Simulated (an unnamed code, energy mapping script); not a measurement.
## RbNiCl3 in a distorted perovskite structure: energy mapping under PBEsol+U (5.7 eV) (octahedra turned by 15°)

How strongly do the moments of RbNiCl3 in a distorted perovskite structure couple under PBEsol+U (5.7 eV)? The plan is to run several orders and fit a Heisenberg model.

Calculated with the unnamed code; PBEsol with U = 5.7 eV on Ni d; plane waves, collinear spin, no spin–orbit coupling.

In doubt: warnings of the run leave room for a lower electronic state (step 2), so energies may not be the lowest and differences between runs may mislead.

### Step 1. The structure

It takes space group P4/mbm (No. 127, tetragonal). Conventional cell: a = 6.620 Å, b = 6.620 Å, c = 4.846 Å, α = 90.00°, β = 90.00°, γ = 90.00°. Nearest to Rb lie 12 Cl at 2.97 to 3.83 Å. Nearest to Ni lie 6 Cl at 2.42 Å. Cl has 2 Ni at 2.42 Å and 4 Rb at 3.31 Å nearest. Cl has 2 Ni at 2.42 Å and 4 Rb at 2.97 to 3.83 Å nearest. perovskite prototype, lattice guessed from radii. Farther neighbours and most contacts between anions are not listed.

This cell was built for the study (perovskite prototype, lattice guessed from radii), not taken from an experiment; the compound need not form in this structure.

The parent cell was relaxed beforehand in the unnamed code under PBEsol with U = 5.4 eV on Ni d, from parallel moments.

This cell differs from the relaxed one by: octahedra turned by 15°. The bonds from the magnetic cation to the anions keep their length, so the cell shrinks in the plane.

A Hubbard U penalises fractional filling of the shell. It raises the cost of virtual hops to the neighbours, so couplings that rest on such hops usually weaken.

### Step 2. Parallel start in cell A (10 atoms)

The parallel order is the zero of energy for this cell and mesh.

Contents of input.yaml:

```yaml
crystal:
  lattice:
    - [0.0, 0.0, 4.8460388451]
    - [4.6809140756, 4.6809140756, 0.0]
    - [-4.6809140756, 4.6809140756, 0.0]
  atoms:
    - { symbol: Rb, position: [0.5, 0.0, 0.5] }
    - { symbol: Rb, position: [0.5, 0.5, 0.0] }
    - { symbol: Ni, position: [0.0, 0.0, 0.0], spin: 2.0 }
    - { symbol: Ni, position: [0.0, 0.5, 0.5], spin: 2.0 }
    - { symbol: Cl, position: [0.5, 0.0, 0.0] }
    - { symbol: Cl, position: [0.5, 0.5, 0.5] }
    - { symbol: Cl, position: [0.0, 0.316987298, 0.183012702] }
    - { symbol: Cl, position: [0.0, 0.683012702, 0.816987298] }
    - { symbol: Cl, position: [0.0, 0.183012702, 0.683012702] }
    - { symbol: Cl, position: [0.0, 0.816987298, 0.316987298] }
magnetization:
  spin_polarized: true
kpoints:
  mp_grid: { grid: [5, 4, 4] }
hamiltonian:
  xc: pbesol
  hubbard: { sites: [{ species: Ni, l: d, u_eff: 5.7 }] }
scf:
  occupations: { method: fermi_dirac, width: 0.05 }
output:
  eigenvalues: true
```

Run with:

```bash
> dft run input.yaml --threads 2 --pin off --max-ram 5120MiB --backend cpu --events-out ev --progress --plain --runs-dir out
```

Numbers of over 12 decimals in the logs are rounded to 6 here.

Output:

```text
Rb: projections on atomic orbitals take those of the free atom [Ar 3d10] 4s2 4p6 5s1, of charge +0.00 (hamiltonian.pseudopotentials.projection_atoms); the dataset's partial waves leave at most 2.5e-6 of an orbital's norm unspanned inside its sphere
Ni: projections on atomic orbitals take those of the free atom [Ne] 3s2 3p6 3d8 4s2, of charge +0.00 (hamiltonian.pseudopotentials.projection_atoms); the dataset's partial waves leave at most 1.6e-6 of an orbital's norm unspanned inside its sphere
Cl: projections on atomic orbitals take those of the free atom [Ne] 3s2 3p5, of charge +0.00 (hamiltonian.pseudopotentials.projection_atoms); the dataset's partial waves leave at most 2.1e-7 of an orbital's norm unspanned inside its sphere
Engine: dft, aarch64-unknown-linux-gnu
Pseudopotentials: kind: paw
Pseudopotential: Rb, paw, valence charge 9, recommended cutoff 420 eV (normal), Rb.paw
Pseudopotential: Ni, paw, valence charge 18, recommended cutoff 420 eV (normal), Ni.paw
Pseudopotential: Cl, paw, valence charge 7, recommended cutoff 420 eV (normal), Cl.paw
Functional definition: PBEsol
  exchange = pbesol_x
  correlation = pbesol_c
Crystal: 10 atoms, lattice volume = 212.363 Å³
Basis set: ecut = 420 eV, 4145 PW (Γ)
Bands: 60, of which v1, the nominal top of the filled ones, is band 48 counted from 1 (47 counted from 0)
Symmetry: 16 space group operations
Space group: P4/mbm (ITA 127), of the structure as read, at distance tolerance 6.0e-5 Å
Magnetic group: BNS 127.387 (UNI 1047), of the structure as read, at distance tolerance 6.0e-5 Å
k-points: 18 of 80
Non-local potential: Rb, projectors of the file, l = 0: 3, l = 1: 2, l = 2: 2
Non-local potential: Ni, projectors of the file, l = 0: 3, l = 1: 2, l = 2: 3, l = 3: 1
Non-local potential: Cl, projectors of the file, l = 0: 2, l = 1: 2, l = 2: 2
PAW form: soft (Blöchl's): semilocal exchange-correlation on the pseudo side does not see the compensation charge
PAW frozen core: Rb, regenerated for the run's functional, and the local potential with it (the file was generated under x = pbe(κ = 0.804, μ = 0.219515), c = pbe(β = 0.066725))
PAW frozen core: Ni, regenerated for the run's functional, and the local potential with it (the file was generated under x = pbe(κ = 0.804, μ = 0.219515), c = pbe(β = 0.066725))
PAW frozen core: Cl, regenerated for the run's functional, and the local potential with it (the file was generated under x = pbe(κ = 0.804, μ = 0.219515), c = pbe(β = 0.066725))
PAW one-centre angular grid: Rb, 110 points (default); XC on 64 Gauss nodes
PAW one-centre angular grid: Ni, 590 points (default); XC on 64 Gauss nodes
PAW one-centre angular grid: Cl, 110 points (default); XC on 64 Gauss nodes
Initial density: superposition of atomic densities (chi_scale 0.1, normalization cell, long waves kept (reshape's long-wave potential 0.00 eV rms))
Starting moments: Σ|m| = 4 μB on 2 of 10 sites
Initial wavefunctions: pseudopotential atomic-orbital guess
Functional: x = pbesol(κ = 0.804, μ = 0.123457), c = pbesol(β = 0.046)
SCF iter   1: F=—  HF=-24430.624295 eV  |F-HF|=—  |Δ(HF+E_count)|=         —  Δρ=2.01e-1 (↑4.45e-2 ↓2.01e-1)  dr2=1.06e2  dr2_m=1.32e1  M=0.949 μB ∫|m|=0.993 μB  β_m=0.30  ethr=3.10e-3  ⟨swp⟩=9.1  Hψ=9547  notcnv=0  defer=13
preconditioner: auto → Kerker (q_TF=auto, 2.390 Å⁻¹)  [metal: Δε(μ)=0.019 eV  Ē_g=12.290 eV  σ=0.050 eV  W_gap=0.09  n_scr=46 (ndim 8)  ℏωp=22.2 eV  f_vac=0.001  D(μ)=16.79/eV (n_scr^D=184)]
spin=Collinear: Kerker preconditioning applied to the charge; magnetization (m = ρ↑ − ρ↓) channel mixes plain (no charge-response kernel on spin).
SCF iter   2: F=—  HF=-24415.625421 eV  |F-HF|=—  |Δ(HF+E_count)|=    1.50e1  Δρ=3.14e-2 (↑3.14e-2 ↓3.11e-2)  dr2=4.36e0  dr2_m=5.60e-1  M=2.684 μB ∫|m|=2.700 μB  β_m=0.30  ethr=3.10e-3  ⟨swp⟩=3.9  Hψ=5655  notcnv=0  defer=104
SCF iter   3: F=—  HF=-24414.952790 eV  |F-HF|=—  |Δ(HF+E_count)|=   6.73e-1  Δρ=2.47e-2 (↑1.34e-2 ↓2.47e-2)  dr2=2.79e0  dr2_m=2.58e-1  M=2.883 μB ∫|m|=2.896 μB  β_m=1.00  ethr=3.10e-3  ⟨swp⟩=2.9  Hψ=4565  notcnv=0  defer=127
SCF iter   4: F=—  HF=-24414.777997 eV  |F-HF|=—  |Δ(HF+E_count)|=   1.75e-1  Δρ=3.48e-2 (↑1.48e-2 ↓3.48e-2)  dr2=1.55e0  dr2_m=1.09e0  M=3.816 μB ∫|m|=3.854 μB  β_m=1.00  ethr=2.91e-3  ⟨swp⟩=3.2  Hψ=4284  notcnv=0  defer=136
SCF iter   5: F=—  HF=-24415.374027 eV  |F-HF|=—  |Δ(HF+E_count)|=   5.96e-1  Δρ=1.20e-2 (↑4.44e-3 ↓1.20e-2)  dr2=7.81e-1  dr2_m=4.06e-2  M=3.996 μB ∫|m|=4.037 μB  β_m=1.00  ethr=1.61e-3  ⟨swp⟩=2.5  Hψ=2962  notcnv=0  defer=138
SCF iter   6: F=—  HF=-24415.818840 eV  |F-HF|=—  |Δ(HF+E_count)|=   4.45e-1  Δρ=1.27e-2 (↑7.15e-3 ↓1.27e-2)  dr2=5.22e-1  dr2_m=1.87e-2  M=3.985 μB ∫|m|=4.017 μB  β_m=0.30  ethr=8.14e-4  ⟨swp⟩=3.4  Hψ=3590  notcnv=0  defer=150
Mixer restart at iter 6: flushing history
spin-set hold released at iteration 6 (site moments contracting): the magnetisation degrees of freedom join the quasi-Newton model from the next iteration; the mixer history was flushed
SCF iter   7: F=—  HF=-24416.160748 eV  |F-HF|=—  |Δ(HF+E_count)|=   3.42e-1  Δρ=3.55e-3 (↑3.26e-3 ↓3.55e-3)  dr2=1.21e-1  dr2_m=1.28e-2  M=4.000 μB ∫|m|=4.043 μB  β_m=0.48  ethr=5.43e-4  ⟨swp⟩=2.4  Hψ=3495  notcnv=0  defer=149
SCF iter   8: F=—  HF=-24416.529202 eV  |F-HF|=—  |Δ(HF+E_count)|=   3.68e-1  Δρ=4.86e-3 (↑3.60e-3 ↓4.86e-3)  dr2=1.12e-1  dr2_m=2.80e-2  M=4.000 μB ∫|m|=4.047 μB  β_m=0.66  ethr=1.26e-4  ⟨swp⟩=2.3  Hψ=3615  notcnv=0  defer=152
SCF iter   9: F=—  HF=-24416.761381 eV  |F-HF|=—  |Δ(HF+E_count)|=   2.32e-1  Δρ=6.05e-3 (↑1.57e-3 ↓6.05e-3)  dr2=1.48e-1  dr2_m=1.10e-2  M=4.000 μB ∫|m|=4.048 μB  β_m=0.72  ethr=1.17e-4  ⟨swp⟩=2.8  Hψ=4111  notcnv=0  defer=180
[...]
SCF iter  15: F=—  HF=-24416.723937 eV  |F-HF|=—  |Δ(HF+E_count)|=   7.52e-5  Δρ=5.55e-5 (↑8.23e-6 ↓5.55e-5)  dr2=2.17e-6  dr2_m=1.42e-6  M=4.000 μB ∫|m|=4.040 μB  β_m=1.00  ethr=6.72e-9  ⟨swp⟩=2.2  Hψ=3616  notcnv=0  defer=189
SCF iter  16: F=—  HF=-24416.724011 eV  |F-HF|=—  |Δ(HF+E_count)|=   7.46e-5  Δρ=3.46e-5 (↑1.11e-5 ↓3.46e-5)  dr2=4.03e-6  dr2_m=4.02e-7  M=4.000 μB ∫|m|=4.040 μB  β_m=1.00  ethr=2.26e-9  ⟨swp⟩=2.5  Hψ=3909  notcnv=0  defer=189
SCF iter  17: F=—  HF=-24416.724025 eV  |F-HF|=—  |Δ(HF+E_count)|=   1.32e-5  Δρ=1.84e-5 (↑7.09e-6 ↓1.84e-5)  dr2=1.62e-6  dr2_m=9.02e-8  M=4.000 μB ∫|m|=4.040 μB  β_m=1.00  ethr=2.26e-9  ⟨swp⟩=2.4  Hψ=3741  notcnv=0  defer=189
SCF iter  18: F=—  HF=-24416.724025 eV  |F-HF|=—  |Δ(HF+E_count)|=   3.13e-8  Δρ=4.30e-6 (↑4.30e-6 ↓4.26e-6)  dr2=2.57e-7  dr2_m=8.60e-10  M=4.000 μB ∫|m|=4.040 μB  β_m=1.00  ethr=1.69e-9  ⟨swp⟩=2.2  Hψ=3106  notcnv=0  defer=189
SCF iter  19: F=-24416.724025 eV  HF=-24416.724025 eV  |F-HF|=1.12e-8  |Δ(HF+E_count)|=   1.95e-8  Δρ=1.19e-6 (↑1.11e-6 ↓1.19e-6)  dr2=2.29e-8  dr2_m=8.64e-10  M=4.000 μB ∫|m|=4.040 μB  ethr=1.04e-10  ⟨swp⟩=13.6  Hψ=8998  notcnv=0
SCF 1 converged in 19 iterations: F = -24416.724025 eV  dr2 = 2.29e-8
  greatest PAW one-centre occupation: 1.002 electrons in one spin orbital (limit 2), on the Ni atom at site 2 (counted from 0), in its partial waves of l = 1
Symmetry: 4 space group operations
k-points: 33 of 80
Initial density: read from a saved state, or passed on in memory by an earlier SCF of this step, an earlier step, the calling program or the single point that the run made first
Starting moments: Σ|m| = 4 μB on 2 of 10 sites; this step starts from the density that it was given
Initial wavefunctions: those read from a saved state, or passed on in memory by an earlier step or the calling program
iter 1 solved again at ethr=2.35e-11 eV; its pass at ethr=1.04e-6 eV (dr2=2.25e-8 eV) is discarded
SCF iter   1: F=—  HF=-24416.724025 eV  |F-HF|=—  |Δ(HF+E_count)|=         —  Δρ=1.18e-6 (↑1.11e-6 ↓1.18e-6)  dr2=2.24e-8  dr2_m=8.48e-10  M=4.000 μB ∫|m|=4.040 μB  ethr=2.35e-11  ⟨swp⟩=1.0  Hψ=16422  notcnv=0
preconditioner: auto → Resta (q_TF=auto, 2.390 Å⁻¹)  ε∞=4.3  [insulator: Δε(μ)=1.782 eV  Ē_g=12.143 eV  σ=0.050 eV  W_gap=1.00  n_scr=46 (ndim 8)  ℏωp=22.2 eV  f_vac=0.018  D(μ)=0.00/eV (n_scr^D=0)  ε∞_Penn≈4.3]
spin=Collinear: Resta preconditioning applied to the charge; magnetization (m = ρ↑ − ρ↓) channel mixes plain (no charge-response kernel on spin).
SCF iter   2: F=—  HF=-24416.717973 eV  |F-HF|=—  |Δ(HF+E_count)|=   6.05e-3  Δρ=7.33e-4 (↑2.63e-4 ↓7.33e-4)  dr2=1.34e-3  dr2_m=1.25e-4  M=4.000 μB ∫|m|=4.039 μB  ethr=1.04e-6  ⟨swp⟩=1.0  Hψ=14019  notcnv=0
SCF iter   3: F=—  HF=-24416.723999 eV  |F-HF|=—  |Δ(HF+E_count)|=   6.03e-3  Δρ=3.28e-5 (↑2.35e-5 ↓3.28e-5)  dr2=1.65e-6  dr2_m=5.33e-7  M=4.000 μB ∫|m|=4.040 μB  ethr=1.04e-6  ⟨swp⟩=1.0  Hψ=8433  notcnv=0
SCF iter   4: F=-24416.724025 eV  HF=-24416.724025 eV  |F-HF|=1.53e-9  |Δ(HF+E_count)|=   2.58e-5  Δρ=1.81e-6 (↑4.31e-7 ↓1.81e-6)  dr2=4.69e-9  dr2_m=1.88e-9  M=4.000 μB ∫|m|=4.040 μB  ethr=1.04e-10  ⟨swp⟩=1.5  Hψ=8423  notcnv=0
SCF 2 converged in 4 iterations: F = -24416.724025 eV  dr2 = 4.69e-9
an SCF along what the orbitals of the run's state read of its open shells (or to have them read: on a GPU, or by another smearing), with 12 of the crystal's symmetry operations given up (33 k-points in place of 18), reached no lower state that the run goes on to. This is no proof of a minimum
WARN: an SCF from antiferromagnetic starting moments (0.00, 0.00, -2.00, 2.00, 0.00, 0.00, 0.00, 0.00, 0.00, 0.00 Bohr magnetons, atom by atom) was not made, by what the run has read of turns of its moments that order reads lower: the deck asks for what bars it, or types moments that do (magnetization.spin_polarized, in the input reference, names some of the keys), or the run goes by scf.lower_state_search: light, the default, which as a rule tries one only behind a close that has lost an order of both signs, or on which an open d or half-filled 4f shell of a PAW file has lost a moment that was set nearer to Hund's than to what is left; [rest of the remark cut]
SCF converged after 19 iterations
Magnetization: 4.0000 μB (50.0000 up, 46.0000 down)
Absolute magnetization: 4.0362 μB (∫|ρ↑−ρ↓|, with the PAW one-centre terms)
Spin contamination: 0.0053 ħ² per cell (⟨S²⟩ above its minimum at these occupations)
Per-site moments (μB) at R_I (Å): [(-0.000278864, 1.224127), (-0.000278864, 1.224127), (1.700932, 0.999496), (1.700932, 0.999496), (0.064185, 0.999496), (0.064185, 0.999496), (0.079036, 0.999496), (0.079036, 0.999496), (0.079036, 0.999496), (0.079036, 0.999496)]
Free energy (F): -24416.724025 eV
Harris-Foulkes:  -24416.724025 eV  (|F-HF|=1.12e-8)
Internal energy: -24416.724025 eV  (E = F + TS)
E sigma→0 (E₀):  -24416.724025 eV
Fermi energy:    5.844754 eV
--- Per-component energies (eV) ---
  E_band       = -1196.241347
  E_kinetic    = 1908.515923
  E_local      = -13100.506836  (includes V_loc(G=0)·N_el)
  E_nonlocal   = 1807.556189
  E_hartree    = 5278.746345
  E_xc         = -1061.149457
  E_vxc        = -1216.794407  (∫ρ·V_xc dr)
  E_hubbard    = 1.690369  (on-site DFT+U / exact-exchange correction)
  E_vhub       = -43.942377  (the Hubbard potential's part of the band-sum identity)
  E_paw        = -12182.007816  (= ΣΔE_a)
  E_vpaw       = -1108.559676  (= ΣTr[D̂ρ^β])
  E_aug_tail   = 0.001548  (compensation charges beyond the density's cutoff)
  E_ewald      = -7070.682802
  E_core_change = 1.112512  (= ΣΔE_core)
  E_smearing   = -0.000000  (= −TS)
  E_closure    = -0.000000  (closes the sum)
  Σ components = -24416.724025   (vs F -24416.724025, Δ=0.00e0)
--- Band table (eV; the first three rows and the last of 36) ---
  k-point 0 ↑: bands = [... 44 lower, 4.1269, 4.1680, 4.5404, 4.6515, 4.6515, 4.9424, 8.5149, 11.2568, ... 8 higher]
  k-point 1 ↑: bands = [... 44 lower, 4.1433, 4.1566, 4.3194, 4.4668, 4.6404, 4.7304, 8.9613, 11.3170, ... 8 higher]
  k-point 2 ↑: bands = [... 44 lower, 4.2049, 4.2049, 4.2767, 4.2767, 4.5638, 4.5638, 9.9739, 9.9739, ... 8 higher]
  k-point 17 ↓: bands = [... 44 lower, 4.6812, 4.6812, 7.0305, 7.0305, 8.2141, 8.2141, 11.9444, 11.9444, ... 8 higher]
Occupation matrices written to <dir>
```

Wall time 94 s (2 threads of Arm Neoverse V2, shared host); peak memory 2.1 GiB.

Spin moment in the sphere by atom:

```
atom  spin moment in the sphere (μB)
 Rb1                            0.00
 Rb2                            0.00
 Ni3                            1.70
 Ni4                            1.70
 Cl5                            0.06
 Cl6                            0.06
 Cl7                            0.08
 Cl8                            0.08
 Cl9                            0.08
Cl10                            0.08
```

The run ends ferromagnetic.

### Step 3. Run 2 (compensated +−; cell A, 10 atoms)

This order reverses 4 of the 4 neighbours at 4.68 Å, counted for an average magnetic atom.

input.yaml: that of step 2 with these lines changed.

```diff
@@ -9,3 +9,3 @@
     - { symbol: Ni, position: [0.0, 0.0, 0.0], spin: 2.0 }
-    - { symbol: Ni, position: [0.0, 0.5, 0.5], spin: 2.0 }
+    - { symbol: Ni, position: [0.0, 0.5, 0.5], spin: -2.0 }
     - { symbol: Cl, position: [0.5, 0.0, 0.0] }
```

Output:

```text
[...]
Crystal: 10 atoms, lattice volume = 212.363 Å³
Basis set: ecut = 420 eV, 4145 PW (Γ)
Bands: 60, of which v1, the nominal top of the filled ones, is band 48 counted from 1 (47 counted from 0)
Symmetry: 8 space group operations
[...]
k-points: 18 of 80
[...]
Starting moments: Σ|m| = 4 μB on 2 of 10 sites
Starting magnetic order: altermagnet, g-wave, planar spin-momentum locking; spin-degenerate planes through Γ normal to [0 0 1], [0 1 -1], [0 1 0], [0 1 1] of the run's lattice
[...]
SCF iter   1: F=—  HF=-24430.605348 eV  |F-HF|=—  |Δ(HF+E_count)|=         —  Δρ=1.45e-1 (↑1.45e-1 ↓1.45e-1)  dr2=1.06e2  dr2_m=1.33e1  M=-0.000 μB ∫|m|=0.561 μB  β_m=0.30  ethr=3.10e-3  ⟨swp⟩=8.1  Hψ=9352  notcnv=0  defer=28
[...]
SCF iter  21: F=-24416.846177 eV  HF=-24416.846177 eV  |F-HF|=1.24e-8  |Δ(HF+E_count)|=   3.39e-8  Δρ=1.68e-6 (↑1.65e-6 ↓1.68e-6)  dr2=6.26e-9  dr2_m=2.49e-9  M=0.000 μB ∫|m|=3.756 μB  ethr=2.49e-11  ⟨swp⟩=1.0  Hψ=5966  notcnv=0
SCF 1 converged in 21 iterations: F = -24416.846177 eV  dr2 = 6.26e-9
[...]
Symmetry: 2 space group operations
k-points: 42 of 80
[...]
SCF 2 converged in 4 iterations: F = -24416.846177 eV  dr2 = 3.87e-9
[...]
SCF converged after 21 iterations
an eigenvalue changed by more than its tolerance at an iteration that met the thresholds in force, so the SCF went on 2 times, its first undamped step at iteration 19: the last check found none over its tolerance
Magnetization: 0.0000 μB (48.0000 up, 48.0000 down)
Absolute magnetization: 3.7538 μB (∫|ρ↑−ρ↓|, with the PAW one-centre terms)
[...]
Per-site moments (μB) at R_I (Å): [(-1.8852549897073823e-8, 1.224127), (-1.8852549163054552e-8, 1.224127), (1.650942, 0.999496), (-1.650938, 0.999496), (0.052459, 0.999496), (-0.052461, 0.999496), (-3.747202411927564e-7, 0.999496), (-3.747202412212592e-7, 0.999496), (-3.7472024099120974e-7, 0.999496), (-3.747202411497006e-7, 0.999496)]
Free energy (F): -24416.846177 eV
[...]
Internal energy: -24416.846177 eV  (E = F + TS)
E sigma→0 (E₀):  -24416.846177 eV
Fermi energy:    5.843191 eV
[...]
--- Band table (eV; the first three rows and the last of 36) ---
  k-point 0 ↑: bands = [... 44 lower, 4.1794, 4.5690, 4.6858, 4.6858, 6.8594, 7.5538, 8.7207, 11.2606, ... 8 higher]
  k-point 1 ↑: bands = [... 44 lower, 4.1954, 4.3492, 4.5004, 4.6811, 6.8658, 7.4389, 9.1668, 11.5559, ... 8 higher]
  k-point 2 ↑: bands = [... 44 lower, 4.3102, 4.3303, 4.4968, 4.6122, 6.8696, 7.3177, 10.0467, 10.3454, ... 8 higher]
  k-point 17 ↓: bands = [... 44 lower, 4.5051, 4.5166, 4.6413, 4.6413, 7.3453, 8.0328, 11.7181, 11.8864, ... 8 higher]
Occupation matrices written to <dir>
```

Wall time 2 min (2 threads); peak memory 2.6 GiB; 3.9 min of CPU time.

Spin moment in the sphere by atom:

```
atom  spin moment in the sphere (μB)
 Rb1                            0.00
 Rb2                            0.00
 Ni3                            1.65
 Ni4                           -1.65
 Cl5                            0.05
 Cl6                           -0.05
 Cl7                            0.00
 Cl8                            0.00
 Cl9                            0.00
Cl10                            0.00
```

The run ends antiferromagnetic, 61.08 meV a magnetic atom below the parallel order of its cell.

### Step 4. From energies to couplings

Each energy difference is a sum of couplings weighted by the pairs that the order reverses. A few near shells are fitted to the differences by least squares. Energies are those extrapolated to zero occupation width, not the free energies F.

The orders that converged (zero: parallel moments in the same cell):

```
         order  atoms  energy (meV a magnetic atom)  moments (μB)  moments kept as typed  opposed neighbours at 4.68 Å
      parallel     10                          0.00          1.70                    yes                             0
compensated +−     10                        -61.08          1.65                    yes                             4
```

Couplings from the energies, with E = −Σ J e·e over ordered pairs:

```
 pair  distance (Å)  neighbours  J (meV)
Ni–Ni          4.68           4    -7.63
```

Limits of this fit: the pairs at 4.85 Å are left out of the fit, though near enough to matter; one energy difference fixes this value, which holds the part of every shell that the order reverses.

### Step 5. Beside the first set of runs

The first set of orders, under PBEsol+U (5.7 eV), octahedra turned by 0°, took 5 min of CPU time summed over its finished orders (seed run apart), these 7 min.

```
                                  quantity  this set  first set
J at 4.68 Å (4.85 Å in the first set), meV     -7.63      -13.0
```

The coupling that led in the first set goes from -13.0 to -7.63 meV.

### Step 6. Outcome

```
lowest order tried                    : compensated +−
largest fitted value, Ni–Ni at 4.68 Å : -7.63 meV
```

What this shows: Of the orders tried, RbNiCl3 in a distorted perovskite structure (octahedra turned by 15°) prefers the order “compensated +−” under PBEsol+U (5.7 eV), with 4 of 4 neighbours at 4.68 Å opposed. How the layers stack magnetically is not fixed by these couplings. Orders that were not tried, spirals among them, may lie lower. The one fitted coupling is the Ni–Ni pair at 4.68 Å, antiferromagnetic at -7.6 meV, across a ligand at about 150°. It also takes up the part of reversed shells that are not fitted, so neither its size nor its rank as a single path is established. The orders also reverse pairs at 6.74 Å, which are not fitted, so the fitted values hold their part too. No fitted order reverses the pairs at 6.62, 8.20 and 9.36 Å, so their coupling is unknown and is set to zero in the model. 1 energy difference fixes 1 coupling with none to spare, so the fit tests nothing. In the fitted orders moments change by up to 2.9 % against the parallel run of the same cell, so their size stays put. The pairs at 4.85 Å are nearer than the strongest fitted shell or at most 15 % farther, and these orders do not fix their coupling, so no ordering temperature is given. The cell was built from a prototype and relaxed before the change was imposed without further relaxation; a distortion that needs a larger cell, or another structure that the compound may prefer, is not captured.

[Logs and program files are shortened in this print: banners, set-up blocks, solver, clock and traceback lines can be left out without a mark of their own.]

[Logs are printed without paths, hosts, clocks, repeated set-up lines and the standing remarks that a program may print on its own settings, such as how far it seeks lower states.]

[Hosts, paths, dates, database ids (printed as entryN), source tags and the programs' standing remarks are cut or masked in the printed files.]

[Where a cell is said to come from a database of computed structures, the database is the Materials Project.]
